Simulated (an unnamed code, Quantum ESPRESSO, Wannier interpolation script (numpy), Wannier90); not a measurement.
# 1T NiTe2 monolayer: intrinsic spin Hall effect, part 2 of 3

Aim: the intrinsic spin Hall conductivity of 1T NiTe2 monolayer and its change with filling.

Quantum ESPRESSO and Wannier90; PBE, plane waves, spinors with spin–orbit coupling; Wannier interpolation.

So far. Step 4 (SCF on spinors): The run, held to time reversal, converged; its Fermi energy lies at 1.50 eV on this program's zero.

### 8. Subspace and localisation

Level of this step: PBE plane-wave DFT on spinors with spin-orbit coupling, PseudoDojo norm-conserving fully relativistic potentials; Wannier functions (Wannier90).

Wannier90 first disentangles the subspace, then fixes the gauge.

Input file w.win:

```
num_wann = 28
num_bands = 94
exclude_bands = 1-28
dis_win_max = 18.7
dis_froz_max = 4.34
dis_num_iter = 200
dis_conv_tol = 1e-7
dis_mix_ratio = 0.8
num_iter = 200
conv_tol = 1e-6
conv_window = 4
num_print_cycles = 50
guiding_centres = true
spinors = true
spn_formatted = true
write_u_matrices = true
begin projections
f=0.000000,0.000000,0.500000:s;d
f=0.333333,0.666667,0.584126:s;p
f=0.666667,0.333333,0.415874:s;p
end projections
begin unit_cell_cart
ang
 3.80260645 0.00000000 0.00000000
 -1.90130323 3.29315379 -0.00000000
 0.00000000 -0.00000000 16.02000000
end unit_cell_cart
begin atoms_frac
Ni 0.00000000 0.00000000 0.50000000
Te 0.33333333 0.66666667 0.58412607
Te 0.66666667 0.33333333 0.41587393
end atoms_frac
mp_grid = 4 4 1
begin kpoints
 0.0000000000 0.0000000000 0.0000000000
 0.0000000000 0.2500000000 0.0000000000
 0.0000000000 0.5000000000 0.0000000000
 ... (the rest of the uniform mesh)
end kpoints
```

Launch:

```
$ OMP_NUM_THREADS=1 mpirun -n 4 wannier90.x w > wannier90.out
```

The log of the run:

```text
[excerpt: banners, tables of k-points and intermediate centres left out]
                                    SYSTEM
                                    ------
                              Lattice Vectors (Ang)
                    a_1     3.802606   0.000000   0.000000
                    a_2    -1.901303   3.293154  -0.000000
                    a_3     0.000000  -0.000000  16.020000
                   Unit Cell Volume:     200.61154  (Ang^3)
                        Reciprocal-Space Vectors (Ang^-1)
                    b_1     1.652336   0.953977   0.000000
                    b_2    -0.000000   1.907954   0.000000
                    b_3    -0.000000   0.000000   0.392209
 *----------------------------------------------------------------------------*
 |   Site       Fractional Coordinate          Cartesian Coordinate (Ang)     |
 +----------------------------------------------------------------------------+
 | ni   1   0.00000   0.00000   0.50000   |    0.00000   0.00000   8.01000    |
 | te   1   0.33333   0.66667   0.58413   |   -0.00000   2.19544   9.35770    |
 | te   2   0.66667   0.33333   0.41587   |    1.90130   1.09772   6.66230    |
 *----------------------------------------------------------------------------*
                                ------------
                                K-POINT GRID
                                ------------
             Grid size =  4 x  4 x  1      Total points =   16
 *---------------------------------- MAIN ------------------------------------*
 |  Number of Wannier Functions               :                28             |
 |  Number of Objective Wannier Functions     :                28             |
[... cut ...]
[... further iterations ...]
    100    -0.682E-03     0.0499111530       37.9318488447       1.66  <-- CONV
    150    -0.116E-03     0.0174541231       37.9147357878       1.84  <-- CONV
    200    -0.661E-04     0.0115853352       37.9087794448       2.02  <-- CONV
 Final State
  WF centre and spread    1  (  0.000001,  0.000002, -8.009987 )     2.21997764
  WF centre and spread    2  ( -0.000003, -0.000000,  8.009993 )     2.21997762
  WF centre and spread    3  (  0.000000,  0.000000, -8.010000 )     0.55150859
  WF centre and spread    4  ( -0.000000, -0.000000, -8.010000 )     0.55150859
  WF centre and spread    5  ( -0.000000,  0.000000, -8.010000 )     0.56464792
  WF centre and spread    6  (  0.000000,  0.000000, -8.010000 )     0.56464792
  WF centre and spread    7  (  0.000000, -0.000000, -8.010000 )     0.56485062
  WF centre and spread    8  ( -0.000000, -0.000000, -8.010000 )     0.56485062
  WF centre and spread    9  (  0.000000,  0.000000,  8.010000 )     0.56750739
  WF centre and spread   10  ( -0.000001,  0.000000,  8.010000 )     0.56750739
  WF centre and spread   11  ( -0.000000,  0.000000,  8.010000 )     0.56735845
  WF centre and spread   12  (  0.000001, -0.000000, -8.010000 )     0.56735845
  WF centre and spread   13  ( -0.471834,  2.543639, -6.887291 )     1.73750296
  WF centre and spread   14  ( -0.471764,  2.543735, -6.887295 )     1.73750250
  WF centre and spread   15  ( -0.000251,  2.195364, -6.028634 )     1.74864050
  WF centre and spread   16  ( -0.000255,  2.195363, -6.028634 )     1.74863985
  WF centre and spread   17  (  0.537560,  2.430064, -6.886891 )     1.73756025
  WF centre and spread   18  (  0.537609,  2.429956, -6.886888 )     1.73756044
  WF centre and spread   19  ( -0.065449,  1.612504, -6.887149 )     1.73556810
  WF centre and spread   20  ( -0.065565,  1.612516, -6.887151 )     1.73557247
  WF centre and spread   21  (  2.373137,  0.749510,  6.887293 )     1.73750105
  WF centre and spread   22  (  2.373207,  0.749607,  6.887289 )     1.73750153
  WF centre and spread   23  (  1.901556,  1.097791,  6.028634 )     1.74864046
  WF centre and spread   24  (  1.901552,  1.097791,  6.028634 )     1.74864110
  WF centre and spread   25  (  1.363740,  0.863091,  6.886889 )     1.73755878
  WF centre and spread   26  (  1.363789,  0.862983,  6.886892 )     1.73755863
  WF centre and spread   27  (  1.966755,  1.680652,  6.887152 )     1.73556700
  WF centre and spread   28  (  1.966638,  1.680664,  6.887150 )     1.73556260
  Sum of centres and spreads ( 15.210423, 26.345233,-32.039993 )    37.90877942
         Spreads (Ang^2)       Omega I      =    31.346152236
        ================       Omega D      =     0.023900387
                               Omega OD     =     6.538726822
    Final Spread (Ang^2)       Omega Total  =    37.908779445
 Writing checkpoint file w.chk... done
 *---------------------------------------------------------------------------*
 |                               PLOTTING                                    |
 *---------------------------------------------------------------------------*
 *===========================================================================*
 *===========================================================================*
 All done: wannier90 exiting
```

Numbers from this step:

- gauge-invariant spread: 31.35 Å²
- diagonal spread: 0.02390 Å²
- off-diagonal spread: 6.539 Å²
- total spread: 37.91 Å²

### 9. Check of the interpolation

Before any sum the model is held against the path.

Input file w.win:

```
(the same file with)
geninterp = true
```

Launch:

```
$ OMP_NUM_THREADS=1 postw90.x w > geninterp.out
```

The log of the run:

```text
[excerpt: banners, tables of k-points and intermediate centres left out]
                                    SYSTEM
                                    ------
                              Lattice Vectors (Ang)
                    a_1     3.802606   0.000000   0.000000
                    a_2    -1.901303   3.293154  -0.000000
                    a_3     0.000000  -0.000000  16.020000
                   Unit Cell Volume:     200.61154  (Ang^3)
                        Reciprocal-Space Vectors (Ang^-1)
                    b_1     1.652336   0.953977   0.000000
                    b_2    -0.000000   1.907954   0.000000
                    b_3    -0.000000   0.000000   0.392209
 *----------------------------------------------------------------------------*
 |   Site       Fractional Coordinate          Cartesian Coordinate (Ang)     |
 +----------------------------------------------------------------------------+
 | ni   1   0.00000   0.00000   0.50000   |    0.00000   0.00000   8.01000    |
 | te   1   0.33333   0.66667   0.58413   |   -0.00000   2.19544   9.35770    |
 | te   2   0.66667   0.33333   0.41587   |    1.90130   1.09772   6.66230    |
 *----------------------------------------------------------------------------*
 *-------------------------------- POSTW90 -----------------------------------*
 |  Number of Wannier Functions               :                28             |
 |  Number of electrons per state             :                 1             |
 |  Scissor shift applied to conduction bands :             0.000             |
 |  Number of valence bands                   :       not defined             |
 |  Fermi energy (eV)                         :             0.000             |
 |  Output verbosity (1=low, 5=high)          :                 1             |
[... cut ...]
 *----------------------------------------------------------------------------*
 *----------------------------------------------------------------------------*
 *------------------------Generic Band Interpolation--------------------------*
 |  Compute Properties at given k-points      :                 T             |
 |  Calculate band gradients                  :                 F             |
 |  Write data into a single file             :                 T             |
 *----------------------------------------------------------------------------*
 *---------------------------------- K-MESH ----------------------------------*
 +----------------------------------------------------------------------------+
 |                    Distance to Nearest-Neighbour Shells                    |
 |                    ------------------------------------                    |
 |          Shell             Distance (Ang^-1)          Multiplicity         |
 |          -----             -----------------          ------------         |
 +----------------------------------------------------------------------------+
 | The b-vectors are chosen automatically                                     |
 | The following shells are used:                       1,  2                 |
 +----------------------------------------------------------------------------+
 |                        Shell   # Nearest-Neighbours                        |
 |                        -----   --------------------                        |
 |                          1               2                                 |
 |                          2               6                                 |
 +----------------------------------------------------------------------------+
 | Completeness relation is fully satisfied [Eq. (B1), PRB 56, 12847 (1997)]  |
 +----------------------------------------------------------------------------+
 |                  b_k Vectors (Ang^-1) and Weights (Ang^2)                  |
 |                  ----------------------------------------                  |
 |            No.         b_k(x)      b_k(y)      b_k(z)        w_b           |
 |            ---        --------------------------------     --------        |
 +----------------------------------------------------------------------------+
 |                           b_k Directions (Ang^-1)                          |
 |                           -----------------------                          |
 |            No.           x           y           z                         |
 |            ---        --------------------------------                     |
 +----------------------------------------------------------------------------+
 Reading restart information from file w.chk :
 written on   at 23:15:52 ... done
 *---------------------------------------------------------------------------*
 |                      Generic Band Interpolation routines                  |
 *---------------------------------------------------------------------------*
 |                                All done.                                  |
 *---------------------------------------------------------------------------*
 *===========================================================================*
 *===========================================================================*
 All done: postw90 exiting
```

Wannier model against the run's bands. Electronic bands along the path, in eV, zero at the Fermi level; # counts the bands kept:

| point | #15 | #16 | #17 | #18 | #19 | #20 | #21 | #22 |
| --- | --- | --- | --- | --- | --- | --- | --- | --- |
| Γ | 0.03 | 0.03 | 0.57 | 0.57 | 1.14 | 1.14 | 1.63 | 1.63 |
| halfway | -1.13 | -1.13 | -0.68 | -0.68 | 0.09 | 0.09 | 1.30 | 1.30 |
| M | -2.10 | -2.10 | -1.91 | -1.91 | 0.56 | 0.56 | 1.21 | 1.21 |
| halfway | -1.89 | -1.89 | -1.74 | -1.74 | 0.33 | 0.33 | 0.64 | 0.64 |
| K | -1.85 | -1.85 | -1.79 | -1.79 | 0.18 | 0.18 | 0.29 | 0.29 |
| halfway | -1.60 | -1.60 | -0.64 | -0.64 | 0.35 | 0.35 | 0.75 | 0.75 |
| Γ | 0.03 | 0.03 | 0.57 | 0.57 | 1.14 | 1.14 | 1.63 | 1.63 |

The same for DFT:

| point | #15 | #16 | #17 | #18 | #19 | #20 | #21 | #22 |
| --- | --- | --- | --- | --- | --- | --- | --- | --- |
| Γ | 0.03 | 0.03 | 0.57 | 0.57 | 1.14 | 1.14 | 1.63 | 1.63 |
| M | -2.10 | -2.10 | -1.91 | -1.91 | 0.56 | 0.56 | 1.21 | 1.21 |
| K | -1.83 | -1.83 | -1.76 | -1.76 | 0.13 | 0.13 | 0.25 | 0.25 |
| Γ | 0.03 | 0.03 | 0.57 | 0.57 | 1.14 | 1.14 | 1.63 | 1.63 |

Numbers from this step:

- miss along the path near the Fermi energy, r.m.s.: 0.0498 eV
- miss along the path near the Fermi energy, largest: 0.1623 eV

### 10. Interpolation on dense meshes

The spin Berry curvature peaks sharply where spin–orbit coupling splits states near the Fermi energy, so the sum is repeated on finer meshes, and a temperature smooths the occupation step.

A script takes Wannier90's subspace and gauge as they are, with no iterations of its own, and reads the exact spin matrices. Pairs of states closer than 0.02 eV are damped in the spin and orbital sums (the key broadening serves the optics alone). Meshes are rounded to multiples of the Wannier mesh, and the results are averaged over the point group, which imposes its zeros and equalities. The cell holds 16.0 Å along the normal, vacuum included. Logs give S/cm of that cell; tables and results give the sheet's conductance, and components with a current or field along the normal have no meaning.

Input file berry.in:

```
seed = w
model = wannier90
reduce_mesh = true
fermi_energy = 1.49548
temperature = 100
threads = 4
electrons = 22
meshes = 48 48 1  104 104 1  160 160 1
outer_window = -12.11 18.7
frozen_window = -12.11 4.34
broadening = 0.2
```

Launch:

```
$ python berry.py berry.in
```

The log of the run:

```text
Wannier interpolation of Berry-phase quantities

 bands 94, functions 28, k-points 16 (4 4 1), neighbours 8
 states in the outer window: 80 to 92; frozen: 26 to 26
 subspace: Omega_I = 31.3462 A^2 [...]; least singular value of the projections 4.34e-01; [...]; share on the trial orbitals 0.9430
 total spread 37.9088 A^2
   n      centre (A)                     spread (A^2)
   1    0.0000    0.0000    8.0100     2.2200
   2    0.0000    0.0000    8.0100     2.2200
   3    0.0000    0.0000    8.0100     0.5515
   4    0.0000    0.0000    8.0100     0.5515
   5    0.0000    0.0000    8.0100     0.5646
   6    0.0000    0.0000    8.0100     0.5646
[...]
sums are averaged over 24 operations of the point group (12 with time reversal)
 Fermi level of the model for 22 electrons at 100 K: 1.4427 eV (-53 meV from the typed one)
 model ready after 1 s

 anomalous Hall conductivity at the Fermi level (S/cm)
   mesh            T = 0: yz          zx          xy    |  T: yz          zx          xy       seconds   points summed
   48   48    1          0.0         0.0         0.0  |         0.0         0.0         0.0       0.8      2304
  104  104    1          0.0         0.0         0.0  |         0.0         0.0         0.0       0.4      1120
  160  160    1          0.0         0.0         0.0  |         0.0         0.0         0.0       0.9      2464
 mesh 48 48 1: spin Hall z:xy x:yz y:zx      56.7       8.2       9.8; orbital    -568.9    -105.2    -251.2; Nernst   0.000   0.000   0.000
 mesh 104 104 1: spin Hall z:xy x:yz y:zx      61.7       8.5      10.1; orbital    -544.7    -104.6    -243.9; Nernst   0.000   0.000   0.000
 mesh 160 160 1: spin Hall z:xy x:yz y:zx      64.1       8.5      10.1; orbital    -542.6    -104.6    -242.5; Nernst   0.000   0.000   0.000
 largest part removed by the averaging on the shifted mesh 48 48 1 (noise of model and mesh): ahc 0, shc 4, ohc 74

 at the Fermi level, T = 100 K: states below 21.999, density of states 1.735 /eV a cell
[...]
plasma energies xx yy zz (eV):    1.961    1.961    0.000
[...]
spin Hall conductivity ((hbar/e) S/cm); rows current, columns field
   x       -23.7        0.0        0.0
             0.0       23.7        8.5
             0.0      -10.1        0.0
   y         0.0       23.7       -8.5
            23.7        0.0        0.0
            10.1        0.0        0.0
   z         0.0       64.1        0.0
           -64.1        0.0        0.0
             0.0        0.0        0.0
 orbital (atom-centred) Hall conductivity ((hbar/e) S/cm); rows current, columns field
   x       -14.8        0.0        0.0
             0.0       14.8     -104.6
             0.0      242.5        0.0
   y         0.0       14.8      104.6
            14.8        0.0        0.0
          -242.5        0.0        0.0
   z         0.0     -542.6        0.0
           542.6        0.0        0.0
             0.0        0.0        0.0
[...]
done after 3 s
```

The job ended after 3.2 s (4 threads; peak memory 0.14 GiB).

Counting electrons on the dense mesh moves the Fermi energy by -53 meV from the typed one; the mesh and smearing of the self-consistent run and the miss of the model all enter. All sums of the script use the moved value.

The model follows the run's bands within 1.5 eV of the Fermi energy to 50 meV r.m.s. and 162 meV at worst, inside the 50 and 400 meV that were set as limits.

On the meshes from coarse to fine the spin Hall component z:xy at 100 K reads 0.234, 0.255 and 0.265 (hbar/e) e²/h. The last step changes it by about 4 %.

T = 100 K, mesh [160, 160, 1]. Table of spin Hall conductivity, z:xy by shift of the Fermi energy, zero at the neutral filling:

| shift of the Fermi energy (eV) | spin Hall conductivity, z:xy ((hbar/e) e²/h) |
| --- | --- |
| -1.50 | -0.268 |
| -1.40 | -0.125 |
| -1.35 | -0.048 |
| -1.25 | 0.126 |
| -1.20 | 0.214 |
| -1.10 | 0.392 |
| -1.00 | 0.588 |
| -0.95 | 0.69 |
| -0.85 | 0.873 |
| -0.75 | 0.935 |
| -0.70 | 1.00 |
| -0.60 | 1.17 |
| -0.55 | 1.26 |
| -0.45 | 1.41 |
| -0.35 | 1.32 |
| -0.30 | 1.03 |
| -0.20 | 0.533 |
| -0.10 | 0.358 |
| -0.05 | 0.312 |
| 0.00 | 0.265 |
| 0.05 | 0.192 |
| 0.10 | 0.125 |
| 0.20 | 0.507 |
| 0.30 | 0.896 |
| 0.35 | 0.782 |
| 0.45 | 0.303 |
| 0.55 | 0.431 |
| 0.60 | 0.784 |
| 0.70 | 1.78 |
| 0.75 | 1.99 |
| 0.85 | 1.32 |
| 0.95 | 1.03 |
| 1.00 | 1.04 |
| 1.10 | 1.10 |
| 1.20 | 0.993 |
| 1.25 | 0.867 |
| 1.35 | 0.636 |
| 1.40 | 0.499 |
| 1.50 | 0.167 |

[end of part 2 of 3]

[Logs and program files are shortened in this print: banners, set-up blocks, solver, clock and traceback lines can be left out without a mark of their own.]

[Logs are printed without paths, hosts, clocks, repeated set-up lines and the standing remarks that a program may print on its own settings, such as how far it seeks lower states.]

[Hosts, paths, dates, database ids (printed as entryN), source tags and the programs' standing remarks are cut or masked in the printed files.]

[Where a cell is said to come from a database of computed structures, the database is the Materials Project.]

[Lattice constants of own cells that a recipe calls measured were typed without a cited source.]

[This study's Quantum ESPRESSO runs used version 7.5.]
